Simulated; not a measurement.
# Quasiparticle gap of CF/CF (chair bilayer), part 2 of 2

Aim: the quasiparticle gap of CF/CF (chair bilayer), starting from PBEsol.

PBEsol, then G0W0 on it, plane waves, PAW. Known limits of the many-body steps: finite bands, screening cutoff and k mesh; no spin-orbit coupling in G0W0; screening cutoff under 40 eV in some runs.

So far. Step 2 (Relaxing the structure): The program's warnings for this run: xc potential rough in thin density. Step 3 (The PBEsol band structure): Over mesh and path the gap is 2.954 eV, direct, at k = Γ. The program's warnings for this run: xc potential rough in thin density.

**4. One-shot GW**

G0W0 replaces the xc potential by a self-energy built once from the orbitals of the start. Levels are corrected in the window of bands that the input names, at points of the mesh.

This step: G0W0 on PBEsol, plane waves, PAW; PAW set soft_1.

File input.yaml:

```yaml
crystal:
  lattice:
    - [2.5775015636, 0.0, 0.0]
    - [-1.2887507818, 2.2321818324, 0.0]
    - [0.0, 0.0, 41.4]
  atoms:
    - { symbol: C, position: [0.3333333333, 0.6666666667, 0.4351258358] }
    - { symbol: C, position: [0.6666666667, 0.3333333333, 0.4232116467] }
    - { symbol: F, position: [0.3333333333, 0.6666666667, 0.4680534723] }
    - { symbol: F, position: [0.6666666667, 0.3333333333, 0.3902764968] }
    - { symbol: C, position: [0.3333333333, 0.6666666667, 0.5767883533] }
    - { symbol: C, position: [0.6666666667, 0.3333333333, 0.5648741642] }
    - { symbol: F, position: [0.3333333333, 0.6666666667, 0.6097235032] }
    - { symbol: F, position: [0.6666666667, 0.3333333333, 0.5319465277] }
  periodic: [true, true, false]
kpoints:
  mp_grid: { grid: [6, 6, 1] }
hamiltonian:
  xc: pbesol
  pseudopotentials: { kind: paw, paw: { folder: soft_1 }, xc_functional: pbe }
scf:
  occupations: { method: fixed }
  convergence: { dr2_threshold: 1.0e-10 }
gw:
  n_empty_bands: 220
  ecut_chi: 55.0
  qp_bands: [v2, c2]
  qp_kpoints: band_edges
  screening: { model: contour_deformation }
```

Launch:

```console
dft run input.yaml --threads 4 --pin off --max-ram 17510MiB --backend cpu --events-out ev --progress --plain --runs-dir out
```

Numbers of over 12 decimals in the logs are rounded to 6 here.

What it wrote:

```text
[...]
Crystal: 8 atoms, lattice volume = 238.193 Å³
Basis set: ecut = 420 eV, 4765 PW (Γ)
Bands: 30, of which v1, the nominal top of the filled ones, is band 22 counted from 1 (21 counted from 0)
Symmetry: 12 space group operations
[...]
k-points: 7 of 36
[...]
SCF iter   1: F=—  HF=-4186.005816 eV  |F-HF|=—  |Δ(HF+E_count)|=         —  Δρ=6.63e-2  dr2=4.54e0  ethr=3.10e-3  ⟨swp⟩=6.4  Hψ=1165  notcnv=0  defer=40
[...]
SCF iter  11: F=-4184.542857 eV  HF=-4184.542857 eV  |F-HF|=1.27e-11  |Δ(HF+E_count)|=  9.56e-10  Δρ=2.03e-7  dr2=4.04e-11  ethr=1.00e-12  ⟨swp⟩=17.6  Hψ=1593  notcnv=0
SCF 1 converged in 11 iterations: F = -4184.542857 eV  dr2 = 4.04e-11
[...]
G₀W₀ screening: q 1/7
[... further progress lines ...]
SCF converged after 11 iterations
Free energy (F): -4184.542857 eV
[...]
Internal energy: -4184.542857 eV  (E = F + TS)
E sigma→0 (E₀):  -4184.542857 eV
Fermi energy:    -7.568478 eV
[...]
--- Band table (eV; the first three rows and the last of 7) ---
  k-point 0: bands = [... 18 lower, -7.5757, -7.5757, -7.5685, -7.5685, -4.6156, -4.3298, -0.1815, -0.1725, ... 4 higher]
  k-point 1: bands = [... 18 lower, -9.0614, -9.0467, -8.1339, -8.1201, -3.5105, -3.2674, 0.0088 (0.0088°), 0.0925 (0.0925°), ... 4 higher]
  k-point 2: bands = [... 18 lower, -11.0626, -11.0181, -8.8268, -8.8020, -2.5277, -2.4491, 0.6458, 0.7837, ... 4 higher]
  k-point 6: bands = [... 18 lower, -11.3439, -11.3439, -10.7652, -10.6857, 1.3848, 1.3848, 1.4458, 1.4458, ... 4 higher]
  ° read free of the cell's end (the report's vacuum.weakly_bound_levels)
  °? not known for the slab's own: over its row's bound_up_to_ev there, or no deeper under its free states than its continued_xc_part_ev in size
--- G₀W₀: contour deformation, 6 samples at zero and on the imaginary axis and 2 off it, 36 q-points, 220 empty bands' worth ---
  eigenvalues of the whole cell's RPA ε∞ on this k-mesh (on a slab, of 1 + 4πα/V) = 1.1629, 1.6219, 1.6219; static W/v taken at q = 0 is 0.692217
  bands read: the sum over 242 bands ends inside a degenerate multiplet in 1 slot, whose members it reads at an even weight; the widest, k=6: bands 242 to 243 (counted from 1) at 1/2 each
  gw.qp_kpoints: band_edges: 4 of 7 stored k-points solved, in 1 pass; an edge of the gap read off the rows below is read off those points alone
    valence top: of the k-points left out ik 4 came nearest to being solved in a further pass, in band 22 (counted from 1, as in the quasiparticle table): it holds the edge there only if its correction is more favourable than any solved in that band by at least 1.580 eV; those differ by 0.648 eV
    conduction bottom: of the k-points left out ik 4 came nearest to being solved in a further pass, in band 23 (counted from 1, as in the quasiparticle table): it holds the edge there only if its correction is more favourable than any solved in that band by at least 2.569 eV; those differ by 0.146 eV
    ik  band        ε_KS         Σx   Σc(E_QP)       V_xc       Z   E_QP_lin       E_QP  E_QP is
     0    21     -7.5685   -25.6115     3.3430   -21.0441  0.8320    -8.8059    -8.7928  root
     0    22     -7.5685   -25.6115     3.3430   -21.0441  0.8320    -8.8059    -8.7928  root
     0    23     -4.6156   -11.0778    -3.5868   -16.7521  0.8513    -2.4855    -2.5281  root
     0    24     -4.3298   -11.5536    -3.6250   -17.3767  0.8480    -2.0795    -2.1318  root
     1    21     -8.1339   -26.8737     3.7702   -21.6362  0.8276    -9.6223    -9.6012  root
     1    22     -8.1201   -26.9260     3.7769   -21.6814  0.8276    -9.6088    -9.5878  root
     1    23     -3.5105   -11.4751    -3.7064   -17.4004  0.8464    -1.2366    -1.2916  root
     1    24     -3.2674   -11.7890    -3.7619   -17.8642  0.8436    -0.8876    -0.9541  root
     2    21     -8.8268   -28.5006     4.3505   -22.3759  0.8216   -10.6367   -10.6010  root
     2    22     -8.8020   -28.5761     4.3585   -22.4441  0.8217   -10.6110   -10.5754  root
     2    23     -2.5277   -10.3591    -3.9584   -16.5509  0.8436    -0.2361    -0.2944  root
     2    24     -2.4491   -10.3977    -3.9764   -16.6259  0.8429    -0.1366    -0.1974  root
     3    21     -9.0786   -28.9931     4.5441   -22.5745  0.8196   -10.9949   -10.9530  root
     3    22     -9.0494   -29.0756     4.5518   -22.6514  0.8196   -10.9634   -10.9218  root
     3    23     -2.2388    -8.8781    -4.1023   -15.1037  0.8456    -0.0654    -0.1156  root
     3    24     -2.2122    -8.8926    -4.1063   -15.1255  0.8454    -0.0349    -0.0856  root
```

Elapsed: 25 s, on 4 threads of Arm Neoverse V2, shared host; peak memory 1.1 GiB; 94 s of CPU time.

This step gave:

```
bands summed                                    : 242
plane waves in the screening matrix             : 249
q-points in the mesh                            : 36
G0W0 gap over the corrected points              : 6.265 eV
k of the valence top                            : 0, 0, 0
k of the conduction bottom                      : 0, 0, 0
starting gap on the mesh                        : 2.953 eV
Z at the valence top                            : 0.8320
Z at the conduction bottom                      : 0.8513
least direct G0W0 gap over the corrected points : 6.265 eV
```

Over 4 of 7 irreducible mesh points the G0W0 gap is 6.265 eV, direct, at k = Γ. The PBEsol gap of this run on the mesh is 2.953 eV. The two states that bound the G0W0 gap lie that far apart at the start, so the correction of the gap is 6.265 − 2.953 = +3.312 eV. The start of this run differs from the step before in mesh (9×9×1 and 6×6×1).

Labels follow the order of the start: v1 is the top filled band, c1 the lowest empty one; levels that stay degenerate share a row, the window can cut a multiplet, doubted levels are not marked in this list, bands outside the window were not corrected, and the list may be a part of the corrected levels. Levels before and after the correction, in eV, zero at the valence-band top of each column:

```
           conduction bottom  valence top
Kohn-Sham               2.95         0.00
     G0W0               6.26         0.00
```

```
             level  occupation  energy (eV)
Kohn-Sham  Γ v2-v1           2        0.000
Kohn-Sham     Γ c1           0        2.953
Kohn-Sham     Γ c2           0        3.239
     G0W0  Γ v2-v1           2        0.000
     G0W0     Γ c1           0        6.265
     G0W0     Γ c2           0        6.661
```

The parts of the quasiparticle energy for the two states that bound the G0W0 gap, in eV on the run's own scale (QP = start + Σx + Σc − Vxc, with Σc at the quasiparticle energy):

```
             edge  k  band   start       Σx      Σc      Vxc      Z      QP
      valence top  Γ    21  −7.569  −25.611   3.343  −21.044  0.832  −8.793
conduction bottom  Γ    23  −4.616  −11.078  −3.587  −16.752  0.851  −2.528
```

**5. The runs together**

Each gap is the least one over the points named; times are wall times on shared hosts, not benchmarks. A G0W0 time includes the run's own self-consistent start. Rows marked * are further runs, not shown as steps, whose inputs differ from the G0W0 step on the same start in the columns given; solver thresholds can differ too.

```
       level   mesh       files, cutoff  bands summed, screening                          points  gap (eV)  valence top  conduction bottom  least direct gap (eV)   time
      PBEsol  9×9×1  soft_1 PAW, 420 eV                        -                   mesh and path     2.954            Γ                  Γ                  2.954  2.8 s
G0W0@PBEsol*  6×6×1  soft_1 PAW, 420 eV               110, 30 eV  4 of 7 irreducible mesh points     6.637            Γ                  Γ                  6.637   10 s
 G0W0@PBEsol  6×6×1  soft_1 PAW, 420 eV               242, 55 eV  4 of 7 irreducible mesh points     6.265            Γ                  Γ                  6.265   25 s
```

**6. Summary of results**

```json
{
 "PBEsol gap over mesh and path": "2.954 eV, direct, at k = Γ",
 "G0W0@PBEsol gap over 4 of 7 irreducible mesh points": "6.265 eV, direct, at k = Γ",
 "GW settings": "6×6×1 mesh, 220 empty bands, screening to 55 eV, PAW set soft_1 files",
 "known limits": "finite bands, screening cutoff and k mesh; no spin-orbit coupling in G0W0; screening cutoff under 40 eV in some runs"
}
```

In words: Over 4 of 7 irreducible mesh points the G0W0 gap is 6.265 eV, direct, at k = Γ. The PBEsol gap of this run on the mesh is 2.953 eV. The two states that bound the G0W0 gap lie that far apart at the start, so the correction of the gap is 6.265 − 2.953 = +3.312 eV. The valence state moves by −8.793 − (−7.569) = −1.224 eV and the conduction state by −2.528 − (−4.616) = +2.088 eV, on the run's own scale; with 110 bands the edge states move by −1.342 and +2.343 eV, so the split between the edges depends on the bands and cutoff. Both edges that PBEsol shows over mesh and path lie at k points where levels were corrected. Levels at other points were not corrected, so a lower G0W0 gap elsewhere in the zone is not ruled out. From 110 bands and 30 eV to 242 bands and 55 eV the gap moves by 6.265 − 6.637 = −0.372 eV; bands and screening cutoff rise together, so their parts are not told apart. Two runs can't test a law of convergence, so the limit is not known. The G0W0 runs are scalar-relativistic. No pair of G0W0 runs that differ in the mesh alone is shown (6×6×1 is a supercell whose nearest images lie 15 Å apart), so the error from the mesh is not known here. G0W0 is shown with one set of atomic data (soft_1 PAW), so the error from the files is not known here. A screening cutoff under 40 eV is crude: G0W0@PBEsol with 110 bands at 30 eV.

[Paths, hosts, dates, memory and timing lines, banners, echoed tables and standing remarks are left out of the program output.]

[Logs are printed without paths, hosts, clocks, repeated set-up lines and the standing remarks that a program may print on its own settings, such as how far it seeks lower states.]

[Runs of the session that timed out or met a known fault of the program may be left out.]

[Cells called generated may have been cut or substituted from an entry of the Crystallography Open Database or the Materials Project.]

[Hosts, paths, dates, database ids (printed as entryN), source tags and the programs' standing remarks are cut or masked in the printed files.]
